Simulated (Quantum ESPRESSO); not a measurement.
# CH2 on Zr(0001), fcc start, 2x2 cell: photoemission fingerprints, part 4 of 8

Wanted: core-level shifts and unfolded surface bands for CH2 on Zr(0001), fcc start, 2x2 cell.

Quantum ESPRESSO 7.5; DFT, PBE, plane waves, ultrasoft GBRV pseudopotentials, scalar-relativistic.

So far, work function, upper face (eV): step 2 (the clean face: planar potential) 4.16; step 6 (19 atoms, operation self-consistent run) 3.72.

## Step 7: Projected DOS and spectra

projwfc.x splits the states by atom and shell, which the spectra need, since each shell has its own cross section.

projwfc.in

```
&projwfc
  prefix = 'pes'
  outdir = './tmp'
  filpdos = 'pes'
  ngauss = 0
  degauss = 0.01102
  DeltaE = 0.05
  Emin = -26.09
  Emax = 15.91
/
```

Started as:

```bash
$ OMP_NUM_THREADS=1 mpirun -n 8 projwfc.x -in projwfc.in > projwfc.out
```

Log:

```text
[banner, memory and clock lines left out]
Program PROJWFC v.7.5 starts

          URL

     ./tmp/pes.save/

     IMPORTANT: XC functional enforced from input :
     Exchange-correlation= PBE
                           (   1   4   3   4   0   0   0)
     Any further DFT definition will be discarded
     Please, verify this is what you really want

     Check: negative core charge=   -0.000001

     negative rho (up, down):  9.683E-01 0.000E+00

     Adding external electric field

     Computed dipole along edir(3) :
        Dipole                0.1720 Ry au,          0.4373 Debye
        Dipole field          0.0004 Ry au,

        Potential amp.       -0.0322 Ry
        Total length         44.4917 bohr

     Gaussian broadening (read from input): ngauss,degauss=   0    0.011020

     Calling projwave ....
     one sub-group per band group will be used

     linear algebra parallelized on   4 procs

  Problem Sizes
  natomwfc =          214
  nx       =          107
  nbnd     =          124
  nkstot   =           20
  npwx     =         3245
  nkb      =          300

     Atomic states used for projection
     (read from pseudopotential files):

     state #   1: atom   1 (H  ), wfc  1 (l=0 m= 1)
     state #   2: atom   2 (H  ), wfc  1 (l=0 m= 1)
     state #   3: atom   3 (C  ), wfc  1 (l=0 m= 1)
     state #   4: atom   3 (C  ), wfc  2 (l=1 m= 1)
     state #   5: atom   3 (C  ), wfc  2 (l=1 m= 2)
     state #   6: atom   3 (C  ), wfc  2 (l=1 m= 3)
     state #   7: atom   4 (Zr ), wfc  1 (l=0 m= 1)
     state #   8: atom   4 (Zr ), wfc  2 (l=1 m= 1)
     state #   9: atom   4 (Zr ), wfc  2 (l=1 m= 2)
     state #  10: atom   4 (Zr ), wfc  2 (l=1 m= 3)
     state #  11: atom   4 (Zr ), wfc  3 (l=2 m= 1)
     state #  12: atom   4 (Zr ), wfc  3 (l=2 m= 2)
     state #  13: atom   4 (Zr ), wfc  3 (l=2 m= 3)
     state #  14: atom   4 (Zr ), wfc  3 (l=2 m= 4)
     state #  15: atom   4 (Zr ), wfc  3 (l=2 m= 5)
     state #  16: atom   4 (Zr ), wfc  4 (l=0 m= 1)
     state #  17: atom   4 (Zr ), wfc  5 (l=1 m= 1)
     state #  18: atom   4 (Zr ), wfc  5 (l=1 m= 2)
     state #  19: atom   4 (Zr ), wfc  5 (l=1 m= 3)
     state #  20: atom   5 (Zr ), wfc  1 (l=0 m= 1)
     state #  21: atom   5 (Zr ), wfc  2 (l=1 m= 1)
     state #  22: atom   5 (Zr ), wfc  2 (l=1 m= 2)
[...]
state # 207: atom  19 (Zr ), wfc  3 (l=2 m= 2)
     state # 208: atom  19 (Zr ), wfc  3 (l=2 m= 3)
     state # 209: atom  19 (Zr ), wfc  3 (l=2 m= 4)
     state # 210: atom  19 (Zr ), wfc  3 (l=2 m= 5)
     state # 211: atom  19 (Zr ), wfc  4 (l=0 m= 1)
     state # 212: atom  19 (Zr ), wfc  5 (l=1 m= 1)
     state # 213: atom  19 (Zr ), wfc  5 (l=1 m= 2)
     state # 214: atom  19 (Zr ), wfc  5 (l=1 m= 3)

 k =   0.0000000000  0.0000000000  0.0000000000
==== e(   1) =   -45.15014 eV ====
     psi = 0.237*[# 176]+0.236*[# 163]+0.211*[# 202]+0.205*[# 189]+0.016*[# 147]
          +0.016*[# 160]+0.016*[# 121]+0.016*[# 134]+0.003*[# 120]+0.003*[# 133]
          +0.004*[# 146]+0.004*[# 159]+0.002*[# 137]+0.002*[# 111]+0.002*[# 124]
          +0.002*[# 150]+0.002*[# 198]+0.002*[# 211]+0.002*[# 167]+0.002*[# 172]
          +0.002*[# 180]+0.002*[# 185]+0.002*[# 193]+0.002*[# 206]
    |psi|^2 = 1.000
==== e(   2) =   -45.06611 eV ====
     psi = 0.482*[# 176]+0.461*[# 163]+0.012*[# 185]+0.011*[# 172]+0.005*[# 197]
          +0.005*[# 210]+0.004*[# 148]+0.004*[# 161]+0.002*[# 170]+0.002*[# 183]
          +0.001*[# 136]+0.001*[# 123]+0.001*[# 142]+0.001*[# 155]
    |psi|^2 = 1.000
==== e(   3) =   -45.06345 eV ====
     psi = 0.373*[# 202]+0.226*[# 163]+0.205*[# 176]+0.139*[# 189]+0.008*[# 211]
          +0.006*[# 172]+0.005*[# 185]+0.004*[# 196]+0.003*[# 183]+0.003*[# 170]
          +0.003*[# 162]+0.003*[# 198]+0.003*[# 209]+0.002*[# 123]+0.002*[# 136]
          +0.002*[# 149]+0.001*[# 156]
    |psi|^2 = 1.000
==== e(   4) =   -45.06071 eV ====
     psi = 0.586*[# 189]+0.345*[# 202]+0.014*[# 198]+0.008*[# 211]+0.006*[# 163]
          +0.006*[# 176]+0.005*[# 171]+0.005*[# 184]+0.004*[# 122]+0.004*[# 135]
          +0.003*[# 209]+0.002*[# 149]+0.001*[# 116]+0.001*[# 129]
    |psi|^2 = 1.000
==== e(   5) =   -45.01747 eV ====
     psi = 0.785*[#  46]+0.041*[#   7]+0.039*[#  20]+0.023*[#  33]+0.013*[# 108]
          +0.012*[#  69]+0.012*[#  82]+0.006*[#  95]+0.005*[#  98]+0.005*[#  59]
          +0.005*[#  72]+0.005*[#  42]+0.004*[#  29]+0.003*[#  16]+0.003*[#  68]
          +0.003*[#  81]+0.003*[# 107]+0.002*[#  55]+0.002*[#  94]+0.002*[#  40]
          +0.002*[# 110]+0.002*[#  15]+0.001*[#  28]+0.001*[#  37]+0.001*[#  70]
          +0.001*[#  83]+0.001*[#  11]+0.001*[#  24]+0.001*[# 160]
    |psi|^2 = 1.000
==== e(   6) =   -44.89911 eV ====
     psi = 0.383*[#   7]+0.312*[#  20]+0.128*[#  46]+0.077*[#  33]+0.017*[#  55]
          +0.010*[#  95]+0.006*[#  85]+0.005*[# 108]+0.004*[#  98]+0.004*[#  69]
          +0.003*[#  82]+0.003*[#   4]+0.003*[#  40]+0.003*[# 110]+0.003*[#  94]
          +0.002*[#  50]+0.002*[#  59]+0.002*[#  72]+0.002*[# 107]+0.001*[#  27]
          +0.001*[#  71]+0.001*[#   3]+0.001*[#  14]+0.001*[#  68]+0.001*[#  81]
          +0.001*[#  84]
    |psi|^2 = 1.000
==== e(   7) =   -44.85263 eV ====
     psi = 0.493*[#  20]+0.435*[#   7]+0.013*[#  16]+0.012*[#  29]+0.006*[#   5]
          +0.005*[#  41]+0.005*[#  54]+0.005*[# 109]+0.004*[#  96]+0.003*[#  72]
[...]
+0.001*[#  71]+0.002*[#  90]+0.001*[#  33]+0.001*[#  82]
    |psi|^2 = 1.000
==== e(   8) =   -44.81135 eV ====
     psi = 0.565*[#  33]+0.066*[# 137]+0.058*[#  20]+0.052*[# 124]+0.051*[# 111]
[...]
+0.001*[#  91]+0.001*[#  95]
    |psi|^2 = 1.000
==== e(   9) =   -44.80540 eV ====
     psi = 0.236*[#  33]+0.175*[# 137]+0.146*[# 124]+0.144*[# 111]+0.134*[# 150]
[...]
+0.001*[# 128]+0.001*[# 154]+0.001*[# 107]+0.001*[# 141]
    |psi|^2 = 1.000
==== e(  10) =   -44.72472 eV ====
     psi = 0.654*[# 137]+0.118*[# 124]+0.100*[# 111]+0.050*[# 150]+0.020*[# 146]
[...]
+0.001*[# 131]+0.001*[# 195]+0.001*[# 212]+0.001*[# 159]
    |psi|^2 = 1.000
==== e(  11) =   -44.71860 eV ====
     psi = 0.484*[# 124]+0.435*[# 111]+0.014*[# 133]+0.012*[# 120]+0.005*[# 145]
[...]
+0.001*[# 103]
    |psi|^2 = 1.000
==== e(  12) =   -44.71674 eV ====
     psi = 0.659*[# 150]+0.165*[# 111]+0.096*[# 124]+0.018*[# 159]+0.005*[# 120]
[...]
+0.001*[# 188]
    |psi|^2 = 1.000
==== e(  13) =   -44.65152 eV ====
     psi = 0.261*[#  98]+0.242*[#  59]+0.240*[#  72]+0.057*[#  85]+0.015*[# 150]
[...]
+0.001*[# 154]
    |psi|^2 = 1.000
==== e(  14) =   -44.59074 eV ====
     psi = 0.582*[#  98]+0.253*[#  59]+0.079*[#  72]+0.018*[# 107]+0.008*[#  68]
[...]
|psi|^2 = 1.000
==== e(  15) =   -44.59045 eV ====
     psi = 0.538*[#  72]+0.362*[#  59]+0.017*[#  81]+0.016*[#  98]+0.011*[#  68]
[...]
+0.001*[# 142]
    |psi|^2 = 1.000
==== e(  16) =   -44.53982 eV ====
     psi = 0.834*[#  85]+0.027*[#  98]+0.026*[#  59]+0.026*[#  72]+0.021*[#  94]
[...]
+0.001*[#  17]+0.001*[# 147]+0.001*[# 150]+0.001*[# 137]
    |psi|^2 = 1.000
[...]
+0.001*[#  74]+0.001*[# 160]
[...]
+0.001*[# 147]+0.001*[# 162]
[...]
+0.001*[# 134]
[...]
+0.001*[# 165]+0.001*[# 178]
[...]
+0.001*[# 138]+0.001*[#  62]
[...]
+0.002*[# 109]+0.002*[# 127]+0.001*[# 177]+0.001*[# 114]
[...]
+0.001*[#  49]+0.001*[# 149]+0.001*[#  94]
[...]
+0.002*[#  88]+0.002*[# 122]+0.002*[# 135]+0.001*[# 151]
[...]
+0.002*[#  48]+0.002*[# 123]+0.002*[# 136]+0.002*[#  35]
[...]
+0.001*[#  71]+0.001*[#  84]+0.001*[#  86]
[...]
+0.001*[#  30]+0.001*[#  31]+0.001*[#  95]+0.001*[#  43]
[...]
+0.001*[# 151]+0.001*[# 165]+0.001*[# 178]
[...]
+0.001*[# 191]+0.001*[# 204]
[...]
+0.001*[#   6]
[...]
+0.001*[# 101]+0.001*[#  89]
[...]
+0.002*[# 173]+0.001*[# 162]
[...]
+0.002*[# 174]+0.002*[# 187]
[...]
+0.002*[# 175]+0.002*[# 188]
[...]
+0.001*[#  55]+0.001*[# 110]
[...]
+0.001*[#  62]+0.001*[# 159]+0.001*[# 172]+0.001*[# 198]
[...]
+0.003*[# 127]+0.003*[# 153]
[...]
+0.003*[# 139]+0.002*[# 152]
[...]
+0.001*[#  87]
[...]
+0.001*[# 134]+0.001*[#  49]+0.001*[# 199]
[...]
+0.002*[# 113]
[...]
+0.001*[#  36]
[...]
+0.001*[# 112]+0.001*[#  58]
[...]
+0.001*[# 123]+0.001*[# 136]
[...]
+0.003*[#  61]+0.002*[# 165]+0.002*[# 178]+0.001*[# 152]
[...]
+0.001*[#  74]+0.001*[#  30]+0.001*[# 204]
[...]
+0.003*[# 204]+0.002*[# 165]+0.002*[# 178]+0.002*[#  35]
[...]
+0.001*[#  60]+0.001*[# 109]+0.001*[# 125]
[...]
+0.001*[#  97]+0.001*[# 121]+0.001*[# 134]
[...]
+0.001*[# 149]
[...]
+0.001*[#  90]+0.001*[#   9]+0.001*[#  22]
[...]
+0.001*[#   3]
[...]
+0.001*[#  22]
[...]
+0.002*[#  18]+0.002*[#  31]+0.001*[#  33]
[...]
+0.001*[#  13]+0.001*[#  26]+0.001*[#  85]+0.001*[#  89]
[...]
+0.001*[# 156]
[...]
+0.002*[# 210]+0.002*[# 188]+0.002*[# 175]
[...]
+0.001*[# 124]
[...]
+0.001*[# 117]+0.001*[# 130]
[...]
+0.001*[#  76]
[...]
+0.001*[# 168]+0.001*[# 181]+0.001*[# 154]
[...]
+0.001*[# 133]
[...]
+0.001*[# 174]+0.001*[# 187]+0.001*[#  43]
[...]
+0.001*[# 118]+0.001*[# 131]+0.001*[# 198]
[...]
+0.001*[# 125]+0.001*[# 145]
[...]
+0.001*[#  99]
[...]
+0.001*[# 126]
[...]
+0.001*[#  14]+0.001*[#  44]+0.001*[# 100]
[...]
+0.001*[#  82]+0.001*[#  37]
[...]
+0.001*[# 172]+0.001*[# 185]+0.001*[# 110]
[...]
+0.001*[#  68]+0.001*[#  81]+0.001*[# 197]
[...]
+0.001*[# 133]
[...]
+0.001*[# 130]
[...]
+0.001*[#  82]+0.001*[# 204]
[...]
+0.001*[#  29]+0.001*[#  67]
[...]
+0.001*[#  32]+0.001*[# 180]+0.001*[#  63]
[...]
+0.001*[#  28]+0.001*[#  13]+0.001*[# 168]
[...]
+0.001*[# 149]
[...]
+0.001*[#  18]+0.001*[#  26]
[...]
+0.001*[#  28]+0.001*[# 123]
[...]
+0.001*[#  11]
[...]
+0.001*[#   6]+0.001*[#  86]+0.001*[# 140]
[...]
[... cut ...]
0.005*[#  88]+0.005*[#  49]+0.004*[#  87]+0.004*[#  10]
[...]
+0.001*[# 165]+0.001*[#  26]+0.001*[# 190]
[...]
+0.002*[# 127]+0.002*[# 178]+0.001*[#  56]+0.001*[#  31]
[...]
+0.002*[# 121]+0.002*[# 122]+0.001*[#  60]
[...]
+0.002*[# 123]+0.002*[# 162]+0.001*[#  58]+0.001*[#  19]
[...]
+0.002*[#  32]+0.001*[# 136]+0.001*[#  34]+0.001*[# 149]
[...]
+0.001*[#  33]+0.001*[#  14]+0.001*[#  23]
[...]
+0.001*[#  19]+0.001*[#  56]
[...]
+0.001*[#  84]+0.001*[#  98]+0.001*[#  90]+0.001*[# 109]
    |psi|^2 = 0.997
==== e(  68) =     0.15030 eV ====
     psi = 0.059*[# 159]+0.059*[# 120]+0.046*[# 135]+0.046*[# 148]+0.038*[#  81]
[...]
+0.001*[#  18]+0.001*[#  74]+0.001*[#  33]
    |psi|^2 = 1.000
==== e(  69) =     0.19748 eV ====
     psi = 0.065*[# 133]+0.065*[# 146]+0.050*[# 122]+0.050*[# 161]+0.032*[#  68]
[...]
+0.001*[# 195]
    |psi|^2 = 1.000
==== e(  70) =     0.78142 eV ====
     psi = 0.167*[#   6]+0.038*[#  42]+0.035*[#  16]+0.034*[#  31]+0.033*[# 198]
[...]
|psi|^2 = 0.999
==== e(  71) =     0.96037 eV ====
     psi = 0.055*[# 172]+0.055*[# 211]+0.046*[#   6]+0.041*[# 187]+0.040*[# 200]
[...]
+0.001*[#  35]+0.001*[# 137]+0.001*[#  21]+0.001*[#  60]
    |psi|^2 = 0.999
==== e(  72) =     1.20418 eV ====
     psi = 0.246*[#   6]+0.035*[#  81]+0.035*[# 185]+0.035*[# 198]+0.030*[# 147]
[...]
+0.001*[# 165]+0.001*[# 204]+0.001*[#   9]+0.001*[# 211]
    |psi|^2 = 0.998
==== e(  73) =     1.71538 eV ====
     psi = 0.054*[#  55]+0.043*[#  15]+0.033*[#  44]+0.030*[# 121]+0.029*[#  14]
[...]
|psi|^2 = 0.999
==== e(  74) =     1.84217 eV ====
     psi = 0.035*[# 115]+0.034*[#  65]+0.025*[# 103]+0.022*[# 159]+0.021*[#  89]
[...]
+0.003*[# 188]+0.003*[# 117]+0.002*[# 182]+0.002*[# 207]+0.002*[#  78]
          +0.002*[#  85]+0.002*[#  17]+0.002*[# 129]+0.002*[# 202]+0.002*[# 213]
          +0.002*[#  33]+0.002*[#  51]+0.002*[# 107]+0.002*[# 124]+0.002*[# 116]
          +0.002*[# 127]+0.002*[# 163]+0.002*[# 102]+0.002*[# 176]+0.002*[# 183]
          +0.001*[#  11]+0.001*[#  31]+0.001*[#  52]+0.001*[#  60]+0.001*[#  86]
          +0.001*[#  99]+0.001*[#  80]+0.001*[#  84]+0.001*[# 139]
    |psi|^2 = 0.999
==== e(  75) =     1.88298 eV ====
     psi = 0.042*[#  78]+0.041*[#  91]+0.041*[# 117]+0.040*[# 123]+0.040*[# 162]
          +0.040*[# 156]+0.037*[#  97]+0.035*[#  84]+0.029*[# 133]+0.029*[# 146]
          +0.029*[#  68]+0.028*[# 107]+0.028*[# 102]+0.027*[#  63]+0.023*[# 141]
          +0.022*[# 128]+0.018*[# 145]+0.018*[# 132]+0.015*[# 182]+0.015*[#  52]
          +0.015*[# 106]+0.015*[# 195]+0.014*
```

Wall time 8.2 s (8 MPI ranks of Arm Neoverse V2, shared host).

This step gave:

| Quantity | Value |
| --- | --- |
| DOS at the Fermi level | 26.24 states/eV/cell |

The DOS has structure finer than the step of the table below, so its rows give means over 1 eV, whole bins alone (the curve runs from -29.3 to 1.28 eV). Peaks (eV: height): total -26.7: 98.3, 1.0: 33.0; Zr 4d -1.8: 18.0, -0.8: 22.5, 0.3: 22.7, 1.0: 27.8; Zr 5p -3.2: 2.75, -2.6: 3.86, -0.6: 4.00, 0.2: 4.86; Zr 5s -4.7: 1.23, -3.9: 1.83, -3.2: 2.43, -2.6: 3.14; C 2p -7.0: 3.56, -4.4: 1.89, -3.0: 1.34.

The DOS by E, zero at the Fermi level; means over each step; 7 of 8 lines; values in states/eV/cell:

| E (eV) | total | Zr 4d | Zr 5p | Zr 5s | C 2p | H 1s | C 2s |
| --- | --- | --- | --- | --- | --- | --- | --- |
| -28 | 0.440 | 0.00275 | 0.00917 | 0.00151 | 1.5e-4 | 5.7e-5 | 1.0e-4 |
| -27 | 74.4 | 0.598 | 1.19 | 0.325 | 0.0596 | 0.0149 | 0.0228 |
| -26 | 21.2 | 0.108 | 0.578 | 0.0433 | 0.00649 | 0.00111 | 9.3e-4 |
| -25 | 0 | 0 | 0 | 0 | 0 | 0 | 0 |
| -24 | 0 | 0 | 0 | 0 | 0 | 0 | 0 |
| -23 | 0 | 0 | 0 | 0 | 0 | 0 | 0 |
| -22 | 0 | 0 | 0 | 0 | 0 | 0 | 0 |
| -21 | 0 | 0 | 0 | 0 | 0 | 0 | 0 |
| -20 | 0 | 0 | 0 | 0 | 0 | 0 | 0 |
| -19 | 0 | 0 | 0 | 0 | 0 | 0 | 0 |
| -18 | 0 | 0 | 0 | 0 | 0 | 0 | 0 |
| -17 | 0 | 0 | 0 | 0 | 0 | 0 | 0 |
| -16 | 0 | 0 | 0 | 0 | 0 | 0 | 0 |
| -15 | 0 | 0 | 0 | 0 | 0 | 0 | 0 |
| -14 | 0 | 0 | 0 | 0 | 0 | 0 | 0 |
| -13 | 1.69 | 0.109 | 0.153 | 0.0666 | 0.0550 | 0.498 | 0.796 |
| -12 | 0.307 | 0.0198 | 0.0279 | 0.0119 | 0.01000 | 0.0902 | 0.144 |
| -11 | 0 | 0 | 0 | 0 | 0 | 0 | 0 |
| -10 | 0 | 0 | 0 | 0 | 0 | 0 | 0 |
| -9 | 0 | 0 | 0 | 0 | 0 | 0 | 0 |
| -8 | 3.7e-4 | 2.9e-5 | 1.4e-5 | 1.1e-5 | 1.9e-4 | 1.2e-4 | 0 |
| -7 | 2.00 | 0.159 | 0.0702 | 0.0537 | 1.03 | 0.667 | 4.3e-6 |
| -6 | 0.00190 | 5.5e-5 | 1.4e-4 | 0.00150 | 1.7e-4 | 3.0e-5 | 0 |
| -5 | 1.86 | 0.232 | 0.304 | 0.714 | 0.487 | 0.0975 | 0.0258 |
| -4 | 3.21 | 0.433 | 0.950 | 1.18 | 0.507 | 0.0961 | 0.0436 |
| -3 | 9.67 | 4.08 | 2.57 | 2.22 | 0.770 | 0.0116 | 0.0179 |
| -2 | 18.5 | 13.8 | 2.68 | 1.72 | 0.301 | 0.0224 | 0.0224 |
| -1 | 22.1 | 18.2 | 2.90 | 0.676 | 0.171 | 0.0194 | 0.0173 |
| 0 | 24.4 | 19.3 | 4.21 | 0.528 | 0.128 | 0.0244 | 0.0172 |

Sums over each group's atoms; a table of it gives point samples, which can step over narrow peaks. DOS of the group against E, zero at the Fermi level; 7 of 19 lines; values in states/eV:

| E (eV) | other layers: Zr 4d | layer 1: Zr 4d | layer 3: Zr 4d | layer 2: Zr 4d | other layers: Zr 5p | layer 3: Zr 5p | layer 1: Zr 5p |
| --- | --- | --- | --- | --- | --- | --- | --- |
| -28 | 0 | 0 | 0 | 0 | 0 | 0 | 0 |
| -26 | 3.5e-4 | 0.00299 | 0.00176 | 0.00322 | 0.00126 | 0.0133 | 0.0117 |
| -24 | 0 | 0 | 0 | 0 | 0 | 0 | 0 |
| -22 | 0 | 0 | 0 | 0 | 0 | 0 | 0 |
| -20 | 0 | 0 | 0 | 0 | 0 | 0 | 0 |
| -18 | 0 | 0 | 0 | 0 | 0 | 0 | 0 |
| -16 | 0 | 0 | 0 | 0 | 0 | 0 | 0 |
| -14 | 0 | 0 | 0 | 0 | 0 | 0 | 0 |
| -12 | 0 | 0 | 0 | 0 | 0 | 0 | 4.3e-6 |
| -10 | 0 | 0 | 0 | 0 | 0 | 0 | 0 |
| -8 | 0 | 0 | 0 | 0 | 0 | 0 | 0 |
| -6 | 0 | 0 | 0 | 0 | 0 | 0 | 0 |
| -4 | 0.0499 | 0.179 | 0.0300 | 0.0557 | 0.195 | 0.422 | 0.123 |
| -2 | 3.21 | 2.96 | 4.33 | 4.45 | 0.733 | 0.720 | 0.644 |
| 0 | 7.19 | 5.29 | 4.05 | 3.97 | 1.95 | 0.651 | 1.17 |

Simulated valence spectra by photon energy, shown to 13 eV, since a deeper line would dwarf them at some energies; the 100 % can be that line's tail at the edge; this run's widths, added to any smearing of the DOS itself: Gaussian 0.1 eV, Lorentzian 0.05 eV plus 0.05 an eV of depth. The intensity by binding energy, zero at the Fermi level; values in % of the maximum within 13 eV:

| binding energy (eV) | 21.2 eV | 40.8 eV | 1486.7 eV | 5414.7 eV | 8047.8 eV |
| --- | --- | --- | --- | --- | --- |
| -1.0 | 0.888 | 1.13 | 1.41 | 2.59 | 3.19 |
| -0.5 | 1.87 | 2.15 | 2.41 | 3.65 | 4.30 |
| 0.0 | 49.9 | 50.5 | 50.4 | 51.2 | 51.4 |
| 0.5 | 83.7 | 87.0 | 83.4 | 85.0 | 86.0 |
| 1.0 | 89.5 | 89.2 | 89.5 | 88.8 | 88.3 |
| 1.5 | 68.9 | 73.2 | 68.1 | 70.6 | 73.0 |
| 2.0 | 68.3 | 69.8 | 70.4 | 81.6 | 91.2 |
| 2.5 | 45.4 | 48.0 | 49.3 | 69.7 | 86.5 |
| 3.0 | 22.4 | 35.4 | 22.7 | 41.7 | 57.3 |
| 3.5 | 7.63 | 13.5 | 9.76 | 24.9 | 37.0 |
| 4.0 | 4.87 | 9.97 | 6.70 | 19.8 | 30.4 |
| 4.5 | 9.90 | 25.5 | 7.22 | 17.6 | 26.0 |
| 5.0 | 3.12 | 7.99 | 3.70 | 11.5 | 17.7 |
| 5.5 | 1.03 | 2.62 | 1.80 | 5.27 | 7.57 |
| 6.0 | 0.855 | 2.33 | 1.43 | 3.88 | 5.25 |
| 6.5 | 1.82 | 5.22 | 1.53 | 3.91 | 5.20 |
| 7.0 | 9.16 | 26.4 | 2.73 | 5.48 | 7.13 |
| 7.5 | 2.51 | 7.39 | 1.65 | 4.16 | 5.49 |
| 8.0 | 0.674 | 2.19 | 1.39 | 3.91 | 5.17 |
| 8.5 | 0.344 | 1.31 | 1.38 | 4.00 | 5.30 |
| 9.0 | 0.224 | 1.04 | 1.43 | 4.18 | 5.53 |
| 9.5 | 0.164 | 0.949 | 1.49 | 4.39 | 5.81 |
| 10.0 | 0.128 | 0.957 | 1.58 | 4.65 | 6.15 |
| 10.5 | 0.105 | 1.05 | 1.69 | 4.96 | 6.55 |
| 11.0 | 0.0879 | 1.30 | 1.85 | 5.35 | 7.06 |
| 11.5 | - | 1.93 | 2.12 | 5.92 | 7.79 |
| 12.0 | - | 4.18 | 2.87 | 7.19 | 9.37 |
| 12.5 | - | 12.6 | 5.33 | 11.0 | 14.0 |

[end of part 4 of 8]

[Logs are printed without paths, hosts, clocks, repeated set-up lines and the standing remarks that a program may print on its own settings, such as how far it seeks lower states.]

[Hosts, paths, dates, database ids (printed as entryN), source tags and the programs' standing remarks are cut or masked in the printed files.]

[Maps of the electrostatic potential energy from the unnamed code leave out the sawtooth potential of an applied field or a dipole correction, so their vacuum need not be flat; work functions include it.]
